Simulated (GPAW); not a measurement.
## Nb chain with a Sn atom bridging one bond: current against bias, fitted and tested on a withheld row

System: Nb chain with a Sn atom bridging one bond, 14 Nb and 1 Sn in the cell. Cell as run: a = 9.000, b = 9.000, c = 33.100 Å, angles 90.0, 90.0, 90.0°, 15 atoms. From the study “A Nb chain with a Sn atom bridging one bond: transmission at several levels”.

Method: GPAW LCAO, PAW setups; Landauer transmission from Green's functions with principal layers (ASE), zero bias; GPAW LCAO, PAW setups; Landauer transmission from Green's functions with principal layers (ASE), zero bias (GPAW 26.7.0). Settings shared by all rows: DZP basis, PBE, grid spacing 0.2 Å, smearing width 0.1 eV, energies (-2, 2, 0.05) eV, broadening 0.0001 eV, 1×1×3 SCF mesh, 10 k-points along the leads, period 11.75 Å, temperature 500 K. The geometry was built from estimated bond lengths and not relaxed, so the numbers describe this model structure. The run had no spin polarisation, so a magnetic state, which chains and small molecules with open shells often have, wasn't tested. Spin-orbit coupling is left out, which matters for the heavy atoms here. The currents use the zero-bias T(E) throughout, which holds only while the bias is small against the distance to the nearest feature.

Current through one cell, from the zero-bias transmission. not self-consistent under bias; the bias window is split evenly.

Computed values, one withheld:

| bias (V) | current (μA) |
| --- | --- |
| 0.1 | 36.8 |
| 0.2 | 73.7 |
| 0.5 | ? |
| 1 | 347.2 |
| 1.5 | 495.4 |
| 2 | 647.8 |

Q: What current should the row at bias = 0.5 V hold? Fit a suitable law to the other rows.

**Law.** With a transmission fixed at zero bias and a window split evenly, the current is odd in the bias: the first term is the conductance and the next ones follow the change of the transmission across the window. In symbols, I = c1 V + c3 V³ + c5 V⁵, with current in μA.

**Fit.** Least squares on 5 rows gives c1 = 368.452, c3 = -24.503 and c5 = 3.3414.

| bias (V) | computed | fit | computed − fit |
| --- | --- | --- | --- |
| 0.1 | 36.8 | 36.82 | -0.02 |
| 0.2 | 73.7 | 73.50 | 0.20 |
| 1 | 347.2 | 347.29 | -0.09 |
| 1.5 | 495.4 | 495.35 | 0.05 |
| 2 | 647.8 | 647.80 | 0.00 |

In this fit the linear term is a conductance of 4.76 G₀ (G₀ = 77.48 μS).

**Prediction.** At bias = 0.5 V the law predicts 181.27 μA. The computed value is 182.8 μA, 1.53 above the prediction (0.8 % of it). The row lies between fitted rows, so this is an interpolation. The miss is 15 times the rms residual of the fit, 0.10.

Run time: 6.2 min on 1 thread of Arm Neoverse N1, shared host (GPAW, transmission, PBE, LCAO, Nb14Sn, 15 atoms, k-mesh 1×1×3, basis dzp, transverse mesh 1×1).

[Hosts, paths, dates, database ids (printed as entryN), source tags and the programs' standing remarks are cut or masked in the printed files.]
